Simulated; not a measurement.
**Simulated STM of Ir(110)-(1x2)-F, shortbridge site**

Wanted: filled- and empty-state images of Ir(110)-(1x2)-F, shortbridge site.

Method: plane-wave DFT, PBE, built-in PAW, in the first sound run; inputs show where later runs differ.

## (1) Set-up

The cell holds 11 atoms: 10 Ir and 1 F. Cell: a = 7.680 Å, b = 2.715 Å, c = 23.925 Å, α = 90.0°, β = 90.0°, γ = 90.0°. Vacuum lies along c.

## (2) Relaxation

The structure is relaxed first, because levels and dipoles at a surface follow the positions of the outer atoms.

input.yaml reads:

```yaml
crystal:
  lattice:
    - [7.68, 0.0, 0.0]
    - [0.0, 2.7152900398, 0.0]
    - [0.0, 0.0, 23.9252425832]
  atoms:
    - { symbol: Ir, position: [0.0, 0.0, 0.3552733048] }
    - { symbol: Ir, position: [0.5, 0.0, 0.3552733048] }
    - { symbol: Ir, position: [0.25, 0.5, 0.4120186028] }
    - { symbol: Ir, position: [0.75, 0.5, 0.4120186028] }
    - { symbol: Ir, position: [0.0, 0.0, 0.4687639008] }
    - { symbol: Ir, position: [0.5, 0.0, 0.4687639008] }
    - { symbol: Ir, position: [0.25, 0.5, 0.5255091987] }
    - { symbol: Ir, position: [0.75, 0.5, 0.5255091987] }
    - { symbol: Ir, position: [0.0, 0.0, 0.5822544967] }
    - { symbol: Ir, position: [0.5, 0.0, 0.5822544967] }
    - { symbol: F, position: [0.0, 0.5, 0.6447266952] }
kpoints:
  mp_grid: { grid: [4, 10, 1] }
hamiltonian:
  xc: pbe
scf:
  occupations: { method: fermi_dirac, width: 0.1 }
  convergence: { dr2_threshold: 1.0e-08 }
efield:
  axis: 3
  dipole_correction: true
  ramp_position: 0.97
  ramp_width: 0.06
relax:
  f_tol: 0.015
  max_steps: 90
  constraints: [{ sites: [0, 1, 2, 3] }]
output:
  write_potential: true
  write_density: true
  volumetric_format: npy
```

Run with:

```console
dft run input.yaml --threads 4 --pin off --max-ram 6144MiB --backend cpu --events-out ev --progress --plain --runs-dir out
```

Numbers of over 12 decimals in the logs are rounded to 6 here.

Output:

```text
Engine: dft, aarch64-unknown-linux-gnu
Pseudopotentials: kind: paw
Pseudopotential: Ir, paw, valence charge 17, recommended cutoff 420 eV (normal), Ir.paw
Pseudopotential: F, paw, valence charge 7, recommended cutoff 420 eV (normal), F.paw
Functional definition: PBE
  parameter kappa = 0.804
  parameter beta = 0.066725
  exchange = pbe_x(kappa = kappa, mu = beta*pi^2/3)
  correlation = pbe_c(beta = beta)
Crystal: 11 atoms, lattice volume = 498.923 Å³
Basis set: ecut = 420 eV, 9787 PW (Γ), exchange–correlation on 108×40×320 points (8 copies of the dense FFT grid, shifted against one another)
Bands: 107, of which v1, the nominal top of the filled ones, is band 89 counted from 1 (88 counted from 0)
Symmetry: 4 space group operations
Space group: Pmm2 (ITA 25), of the structure as read, at distance tolerance 7.9e-5 Å
k-points: 18 of 40
Non-local potential: Ir, projectors of the file, l = 0: 3, l = 1: 2, l = 2: 2, l = 3: 1
Non-local potential: F, projectors of the file, l = 0: 2, l = 1: 2, l = 2: 1
PAW form: soft (Blöchl's): semilocal exchange-correlation on the pseudo side does not see the compensation charge
PAW one-centre angular grid: Ir, 590 points (default); XC on 64 Gauss nodes
PAW one-centre angular grid: F, 110 points (default); XC on 64 Gauss nodes
Initial density: superposition of atomic densities (neutral atoms: chi_scale 0, normalization atom), corrected by the library's trained network
Initial wavefunctions: pseudopotential atomic-orbital guess
Functional: x = pbe(κ = 0.804, μ = 0.219515), c = pbe(β = 0.066725)
SCF iter   1: F=—  HF=-120153.282226 eV  |F-HF|=—  |Δ(HF+E_count)|=         —  Δρ=7.01e-3  dr2=3.71e-1  ethr=1.77e-3  p=-0.019 e·Å  D=-6.75e-3 V/Å  ΔV_dip=0.16 eV  dr2_dipole=1.48e-3  V_vac-E_F(+/−)=5.00/4.84 eV  ⟨swp⟩=8.6  Hψ=8535  notcnv=0  defer=18
efield: sawtooth ramp at fractional position 0.9700 (set: `efield.ramp_position`, or a place that a band, a saddle search or an elastic batch's reference lends), width 0.0600; the density the first Hamiltonian is built on has a dipole p = -0.019 e·Å; the dipole correction subtracts the counter field D = -6.75e-3 V/Å, which shifts the + side's vacuum level by +0.16 eV against the − side's; the planar-averaged density in the ramp window peaks in size at 1.2e-5 e/Å³
preconditioner: auto → LDOS  [metal: Δε(μ)=0.014 eV  Ē_g=6.594 eV  σ=0.100 eV  W_gap=0.03  n_scr=76 (ndim 8)  ℏωp=16.4 eV  f_vac=0.626  D(μ)=14.69/eV (n_scr^D=76)  β→1.0]
SCF iter   2: F=—  HF=-120153.272793 eV  |F-HF|=—  |Δ(HF+E_count)|=   9.43e-3  Δρ=3.59e-3  dr2=5.74e-2  ethr=2.09e-4  p=-0.048 e·Å  D=-1.73e-2 V/Å  ΔV_dip=0.41 eV  dr2_dipole=2.52e-3  V_vac-E_F(+/−)=5.39/4.98 eV  ⟨swp⟩=2.5  Hψ=3389  notcnv=0  defer=43
SCF iter   3: F=—  HF=-120153.262699 eV  |F-HF|=—  |Δ(HF+E_count)|=   1.01e-2  Δρ=1.04e-3  dr2=8.51e-3  ethr=3.24e-5  p=-0.043 e·Å  D=-1.57e-2 V/Å  ΔV_dip=0.38 eV  dr2_dipole=9.45e-6  V_vac-E_F(+/−)=5.35/4.98 eV  ⟨swp⟩=2.0  Hψ=2878  notcnv=0  defer=43
SCF iter   4: F=—  HF=-120153.261342 eV  |F-HF|=—  |Δ(HF+E_count)|=   1.36e-3  Δρ=3.13e-4  dr2=9.33e-4  ethr=4.81e-6  p=-0.043 e·Å  D=-1.57e-2 V/Å  ΔV_dip=0.38 eV  dr2_dipole=1.27e-5  V_vac-E_F(+/−)=5.38/5.01 eV  ⟨swp⟩=3.3  Hψ=3792  notcnv=0  defer=43
SCF iter   5: F=—  HF=-120153.261217 eV  |F-HF|=—  |Δ(HF+E_count)|=   1.25e-4  Δρ=1.13e-4  dr2=1.49e-4  ethr=5.27e-7  p=-0.044 e·Å  D=-1.58e-2 V/Å  ΔV_dip=0.38 eV  dr2_dipole=7.32e-6  V_vac-E_F(+/−)=5.39/5.01 eV  ⟨swp⟩=2.2  Hψ=2863  notcnv=0  defer=43
SCF iter   6: F=—  HF=-120153.261217 eV  |F-HF|=—  |Δ(HF+E_count)|=   1.22e-7  Δρ=5.00e-5  dr2=3.13e-5  ethr=8.40e-8  p=-0.043 e·Å  D=-1.57e-2 V/Å  ΔV_dip=0.38 eV  dr2_dipole=1.35e-7  V_vac-E_F(+/−)=5.40/5.02 eV  ⟨swp⟩=2.1  Hψ=2806  notcnv=0  defer=43
SCF iter   7: F=—  HF=-120153.261164 eV  |F-HF|=—  |Δ(HF+E_count)|=   5.30e-5  Δρ=2.11e-5  dr2=4.39e-6  ethr=1.77e-8  p=-0.043 e·Å  D=-1.57e-2 V/Å  ΔV_dip=0.38 eV  dr2_dipole=2.12e-9  V_vac-E_F(+/−)=5.40/5.02 eV  ⟨swp⟩=2.1  Hψ=2763  notcnv=0  defer=43
SCF iter   8: F=—  HF=-120153.261151 eV  |F-HF|=—  |Δ(HF+E_count)|=   1.30e-5  Δρ=8.64e-6  dr2=8.15e-7  ethr=2.48e-9  p=-0.043 e·Å  D=-1.57e-2 V/Å  ΔV_dip=0.37 eV  dr2_dipole=7.05e-9  V_vac-E_F(+/−)=5.40/5.02 eV  ⟨swp⟩=2.3  Hψ=2882  notcnv=0  defer=43
SCF iter   9: F=—  HF=-120153.261152 eV  |F-HF|=—  |Δ(HF+E_count)|=   7.37e-7  Δρ=3.15e-6  dr2=9.82e-8  ethr=4.60e-10  p=-0.043 e·Å  D=-1.57e-2 V/Å  ΔV_dip=0.37 eV  dr2_dipole=9.71e-10  V_vac-E_F(+/−)=5.40/5.03 eV  ⟨swp⟩=2.0  Hψ=2776  notcnv=0  defer=43
SCF iter  10: F=—  HF=-120153.261152 eV  |F-HF|=—  |Δ(HF+E_count)|=   1.29e-7  Δρ=1.07e-6  dr2=1.13e-8  ethr=5.55e-11  p=-0.043 e·Å  D=-1.57e-2 V/Å  ΔV_dip=0.37 eV  dr2_dipole=7.41e-11  V_vac-E_F(+/−)=5.40/5.03 eV  ⟨swp⟩=3.3  Hψ=3622  notcnv=0  defer=43
SCF iter  11: F=-120153.261152 eV  HF=-120153.261152 eV  |F-HF|=2.35e-8  |Δ(HF+E_count)|=   3.45e-8  Δρ=4.38e-7  dr2=1.19e-9  ethr=5.65e-12  p=-0.043 e·Å  D=-1.57e-2 V/Å  ΔV_dip=0.37 eV  dr2_dipole=4.02e-12  V_vac-E_F(+/−)=5.40/5.03 eV  ⟨swp⟩=9.2  Hψ=12855  notcnv=0
SCF 1 converged in 11 iterations: F = -120153.261152 eV  dr2 = 1.19e-9
  greatest PAW one-centre occupation: 1.000 electrons in one spin orbital (limit 2), on the Ir atom at site 5 (counted from 0), in its partial waves of l = 0
relax step   1: F+E_penalty+E_count = -120153.26115228 eV  Δ(F+E_penalty+E_count) = +0.000e0 eV  max|allowed force component| = 2.532e0 eV/Å  Δτ_max = 0.0000 Å  (11 SCF iters, accepted)
Initial density: handed on by an earlier stage of this run
Initial wavefunctions: those handed on with the density
iter 1 solved again at ethr=1.31e-3 eV; its pass at ethr=3.10e-3 eV (dr2=2.31e0 eV) is discarded
SCF iter   1: F=—  HF=-120153.594144 eV  |F-HF|=—  |Δ(HF+E_count)|=         —  Δρ=1.23e-2  dr2=2.03e0  ethr=1.31e-3  p=-0.043 e·Å  D=-1.57e-2 V/Å  ΔV_dip=0.37 eV  dr2_dipole=8.46e-2  V_vac-E_F(+/−)=5.39/5.02 eV  ⟨swp⟩=1.6  Hψ=6733  notcnv=0  defer=39
efield: sawtooth ramp at fractional position 0.9700 (set: `efield.ramp_position`, or a place that a band, a saddle search or an elastic batch's reference lends), width 0.0600; the density the first Hamiltonian is built on has a dipole p = -0.043 e·Å; the dipole correction subtracts the counter field D = -1.57e-2 V/Å, which shifts the + side's vacuum level by +0.37 eV against the − side's; the planar-averaged density in the ramp window peaks in size at 2.0e-6 e/Å³
preconditioner: auto → LDOS  [metal: Δε(μ)=0.012 eV  Ē_g=6.685 eV  σ=0.100 eV  W_gap=0.03  n_scr=76 (ndim 8)  ℏωp=16.4 eV  f_vac=0.630  D(μ)=15.20/eV (n_scr^D=82)  β→1.0]
[...]
SCF iter  11: F=-120153.582797 eV  HF=-120153.582797 eV  |F-HF|=3.71e-8  |Δ(HF+E_count)|=   3.51e-8  Δρ=7.26e-7  dr2=4.82e-9  ethr=5.65e-12  p=-0.118 e·Å  D=-4.27e-2 V/Å  ΔV_dip=1.02 eV  dr2_dipole=3.31e-11  V_vac-E_F(+/−)=6.01/4.99 eV  ⟨swp⟩=10.0  Hψ=13477  notcnv=0
SCF 3 converged in 11 iterations: F = -120153.582797 eV  dr2 = 4.82e-9
relax step   3: F+E_penalty+E_count = -120153.58279683 eV  Δ(F+E_penalty+E_count) = -1.210e-1 eV  max|allowed force component| = 2.183e-1 eV/Å  Δτ_max = 0.1014 Å  (11 SCF iters, accepted)
[...]
relax step   4: F+E_penalty+E_count = -120153.57968787 eV  Δ(F+E_penalty+E_count) = +3.109e-3 eV  max|allowed force component| = 2.174e-1 eV/Å  Δτ_max = 0.0380 Å  (9 SCF iters, rejected (line search))
[...]
relax step   5: F+E_penalty+E_count = -120153.58864562 eV  Δ(F+E_penalty+E_count) = -5.849e-3 eV  max|allowed force component| = 2.394e-2 eV/Å  Δτ_max = 0.0124 Å  (9 SCF iters, accepted)
SCF iter   1: F=—  HF=-120153.588661 eV  |F-HF|=—  |Δ(HF+E_count)|=         —  Δρ=7.71e-5  dr2=2.93e-5  ethr=9.16e-8  p=-0.127 e·Å  D=-4.60e-2 V/Å  ΔV_dip=1.10 eV  dr2_dipole=7.20e-6  V_vac-E_F(+/−)=6.07/4.97 eV  ⟨swp⟩=3.0  Hψ=3635  notcnv=0  defer=42
efield: sawtooth ramp at fractional position 0.9700 (set: `efield.ramp_position`, or a place that a band, a saddle search or an elastic batch's reference lends), width 0.0600; the density the first Hamiltonian is built on has a dipole p = -0.127 e·Å; the dipole correction subtracts the counter field D = -4.60e-2 V/Å, which shifts the + side's vacuum level by +1.10 eV against the − side's; the planar-averaged density in the ramp window peaks in size at 1.7e-6 e/Å³
preconditioner: auto → LDOS  [metal: Δε(μ)=0.025 eV  Ē_g=6.546 eV  σ=0.100 eV  W_gap=0.06  n_scr=76 (ndim 8)  ℏωp=16.4 eV  f_vac=0.627  D(μ)=15.36/eV (n_scr^D=82)  β→1.0]
SCF iter   2: F=—  HF=-120153.588692 eV  |F-HF|=—  |Δ(HF+E_count)|=   3.10e-5  Δρ=4.21e-5  dr2=1.37e-5  ethr=1.65e-8  p=-0.127 e·Å  D=-4.62e-2 V/Å  ΔV_dip=1.10 eV  dr2_dipole=7.36e-8  V_vac-E_F(+/−)=6.07/4.97 eV  ⟨swp⟩=2.9  Hψ=4095  notcnv=0  defer=42
SCF iter   3: F=—  HF=-120153.588678 eV  |F-HF|=—  |Δ(HF+E_count)|=   1.45e-5  Δρ=1.43e-5  dr2=2.79e-6  ethr=7.73e-9  p=-0.127 e·Å  D=-4.62e-2 V/Å  ΔV_dip=1.10 eV  dr2_dipole=1.09e-9  V_vac-E_F(+/−)=6.07/4.97 eV  ⟨swp⟩=2.2  Hψ=2929  notcnv=0  defer=42
SCF iter   4: F=—  HF=-120153.588677 eV  |F-HF|=—  |Δ(HF+E_count)|=   2.22e-7  Δρ=6.87e-6  dr2=3.83e-7  ethr=1.57e-9  p=-0.127 e·Å  D=-4.62e-2 V/Å  ΔV_dip=1.10 eV  dr2_dipole=4.98e-10  V_vac-E_F(+/−)=6.07/4.97 eV  ⟨swp⟩=2.6  Hψ=3177  notcnv=0  defer=42
SCF iter   5: F=—  HF=-120153.588678 eV  |F-HF|=—  |Δ(HF+E_count)|=   2.62e-7  Δρ=3.54e-6  dr2=1.60e-7  ethr=2.16e-10  p=-0.127 e·Å  D=-4.62e-2 V/Å  ΔV_dip=1.10 eV  dr2_dipole=1.37e-10  V_vac-E_F(+/−)=6.07/4.97 eV  ⟨swp⟩=2.5  Hψ=3022  notcnv=0  defer=42
SCF iter   6: F=—  HF=-120153.588678 eV  |F-HF|=—  |Δ(HF+E_count)|=   1.24e-7  Δρ=1.19e-6  dr2=1.24e-8  ethr=9.04e-11  p=-0.127 e·Å  D=-4.62e-2 V/Å  ΔV_dip=1.11 eV  dr2_dipole=1.42e-10  V_vac-E_F(+/−)=6.07/4.97 eV  ⟨swp⟩=2.0  Hψ=2719  notcnv=0  defer=42
SCF iter   7: F=-120153.588678 eV  HF=-120153.588678 eV  |F-HF|=2.66e-8  |Δ(HF+E_count)|=   3.82e-8  Δρ=4.36e-7  dr2=8.86e-10  ethr=5.65e-12  p=-0.127 e·Å  D=-4.62e-2 V/Å  ΔV_dip=1.11 eV  dr2_dipole=5.85e-12  V_vac-E_F(+/−)=6.07/4.97 eV  ⟨swp⟩=10.0  Hψ=13498  notcnv=0
SCF 6 converged in 7 iterations: F = -120153.588678 eV  dr2 = 8.86e-10
relax step   6: F+E_penalty+E_count = -120153.58867777 eV  Δ(F+E_penalty+E_count) = -3.215e-5 eV  max|allowed force component| = 3.952e-3 eV/Å  Δτ_max = 0.0017 Å  (7 SCF iters, accepted)
NSCF: frozen V_eff on 18 k-points
the band table was solved once a step of the walk had ended and its energy, with any forces and stress, was formed, with the checks that follow a solve (9590 applications of the Hamiltonian). They found nothing against the state; the energy, forces and stress were not computed again (output.eigenvalues in the input reference)
WARN: The input density's exchange-correlation potential varies sharply where the density is thin. Do not read a vacuum level from v_tot or v_xc, or from such a field of the output density. On a cell that repeats whose density bears no net charge and no dipole along the vacuum's axis use v_es (v_loc + v_h of the components); under efield.dipole_correction with no amplitude use v_es + v_field, which holds any external [...]
SCF converged after 7 iterations
Free energy (F): -120153.588678 eV
Harris-Foulkes:  -120153.588678 eV  (|F-HF|=2.66e-8)
Internal energy: -120153.098477 eV  (E = F + TS)
E sigma→0 (E₀):  -120153.343578 eV
Entropy (-TS):   -0.490200 eV (-44.564 meV/atom)
Fermi energy:    3.516101 eV
Dipole field:    D = -0.046193 V/Å  (p = -0.127364 e·Å, saw-weighted, corrected)
Work function:   Φ+ = 6.0728 eV   Φ− = 4.9676 eV
Levels:          The Fermi level and band energies are counted from a zero that moves with the ramp; work functions are not
--- Per-component energies (eV) ---
  E_band       = -4585.704002
  E_kinetic    = 6419.017991
  E_local      = -277834.706161  (includes V_loc(G=0)·N_el)
  E_nonlocal   = 805.765801
  E_hartree    = 135750.125796
  E_xc         = -2746.882275
  E_vxc        = -3085.822051  (∫ρ·V_xc dr)
  E_paw        = -92434.845483  (= ΣΔE_a)
  E_vpaw       = -2385.463778  (= ΣTr[D̂ρ^β])
  E_aug_tail   = 0.002572  (compensation charges beyond the density's cutoff)
  E_efield     = 0.002942  (sawtooth field / dipole correction)
  E_vefield    = -4.752289  (∫n·V_field dr)
  E_ewald      = 109888.420341
  E_smearing   = -0.490200  (= −TS)
  E_closure    = -0.000000  (closes the sum)
  Σ components = -120153.588678   (vs F -120153.588678, Δ=0.00e0)
--- Forces (eV/Å), atoms counted from 1 ---
  atom   1  Ir     0.00000000     0.00000000     1.24443399
  atom   2  Ir     0.00000000     0.00000000     1.36109036
  atom   3  Ir    -0.24499541     0.00000000    -1.30231979
  atom   4  Ir     0.24499541     0.00000000    -1.30231979
  atom   5  Ir     0.00000000     0.00000000    -0.00324770
  atom   6  Ir     0.00000000     0.00000000     0.00395185
  atom   7  Ir    -0.00226151     0.00000000     0.00038840
  atom   8  Ir     0.00226151     0.00000000     0.00038840
  atom   9  Ir     0.00000000     0.00000000     0.00043379
  atom  10  Ir     0.00000000     0.00000000    -0.00166071
  atom  11  F      0.00000000     0.00000000    -0.00115282
  max |Σ_I F_I| component: 1.40e-5 eV/Å
--- Band table (eV; the first three rows and the last of 18) ---
  k-point 0: bands = [... 85 lower, 2.8101, 3.1744, 3.1995, 3.5353, 3.5858, 3.6729, 3.7028, 3.9607, ... 14 higher]
  k-point 1: bands = [... 85 lower, 2.7522, 2.9966, 3.0116, 3.1525, 3.3380, 3.4949, 3.5374, 3.7595, ... 14 higher]
  k-point 2: bands = [... 85 lower, 2.7959, 2.9639, 3.0025, 3.1212, 3.2995, 3.3542, 3.4481, 3.7697, ... 14 higher]
  k-point 17: bands = [... 85 lower, 3.8165, 3.9271, 4.0692, 4.4464, 4.6009, 4.6304, 4.6534, 4.7044, ... 14 higher]
--- Relaxed structure (6 steps of the walk, 5 accepted, 0 SCFs on fresh bases) ---
  F+E_penalty+E_count = -120153.58867777 eV   max|allowed force component| = 3.952e-3 eV/Å
  atoms:
    - { symbol: Ir, position: [0.0, 0.0, 0.3552733048] }
    - { symbol: Ir, position: [0.5, 0.0, 0.3552733048] }
    - { symbol: Ir, position: [0.25, 0.5, 0.412019] }
    - { symbol: Ir, position: [0.75, 0.5, 0.412019] }
    - { symbol: Ir, position: [0.0, 0.0, 0.468841] }
    - { symbol: Ir, position: [0.5, 0.0, 0.467368] }
    - { symbol: Ir, position: [0.249321, 0.5, 0.528450] }
    - { symbol: Ir, position: [0.750679, 0.5, 0.528450] }
    - { symbol: Ir, position: [0.0, 0.0, 0.580186] }
    - { symbol: Ir, position: [0.5, 0.0, 0.577120] }
    - { symbol: F, position: [0.0, 0.5, 0.649953] }
```

The job ended after 2.3 min (4 threads of Arm Neoverse V2, shared host; peak memory 1.6 GiB; 8.8 min of CPU time).

This run has no spin polarisation although its electron count is odd.

Step by step:

```
step  energy less that of the first step (eV)  largest force component (eV/Å)
   1                                   0.0000                          2.5318
   2                                  -0.2007                          1.5629
   3                                  -0.3216                          0.2183
   4                                  -0.3185                          0.2174
   5                                  -0.3275                          0.0239
   6                                  -0.3275                          0.0040
```

Relaxation step 4 was tried and not accepted.

Forces are held to the 4 operations that the run works with; a distortion that breaks them can't arise in this run.

The atoms that moved most (Å):

```
atom      dx     dy      dz  length
 F11   0.000  0.000   0.125   0.125
Ir10   0.000  0.000  -0.123   0.123
 Ir8   0.005  0.000   0.070   0.071
 Ir7  -0.005  0.000   0.070   0.071
 Ir9   0.000  0.000  -0.049   0.049
 Ir6   0.000  0.000  -0.033   0.033
```

Numbers from this step:

* energy at zero smearing: -120153.3436 eV
* work function, upper face: 6.073 eV
* work function, lower face: 4.968 eV
* dipole along the normal: -0.1274 e·Å
* step between the vacuum levels: 1.105 eV

The relaxation took 6 steps and lowered the energy by 0.33 eV; the largest force on the free atoms ends at 0.0040 eV/Å.

The work function of the upper face is 6.07 eV.

[end of part 1 of 3]

[Logs are printed without paths, hosts, clocks, repeated set-up lines and the standing remarks that a program may print on its own settings, such as how far it seeks lower states.]

[Hosts, paths, dates, database ids (printed as entryN), source tags and the programs' standing remarks are cut or masked in the printed files.]
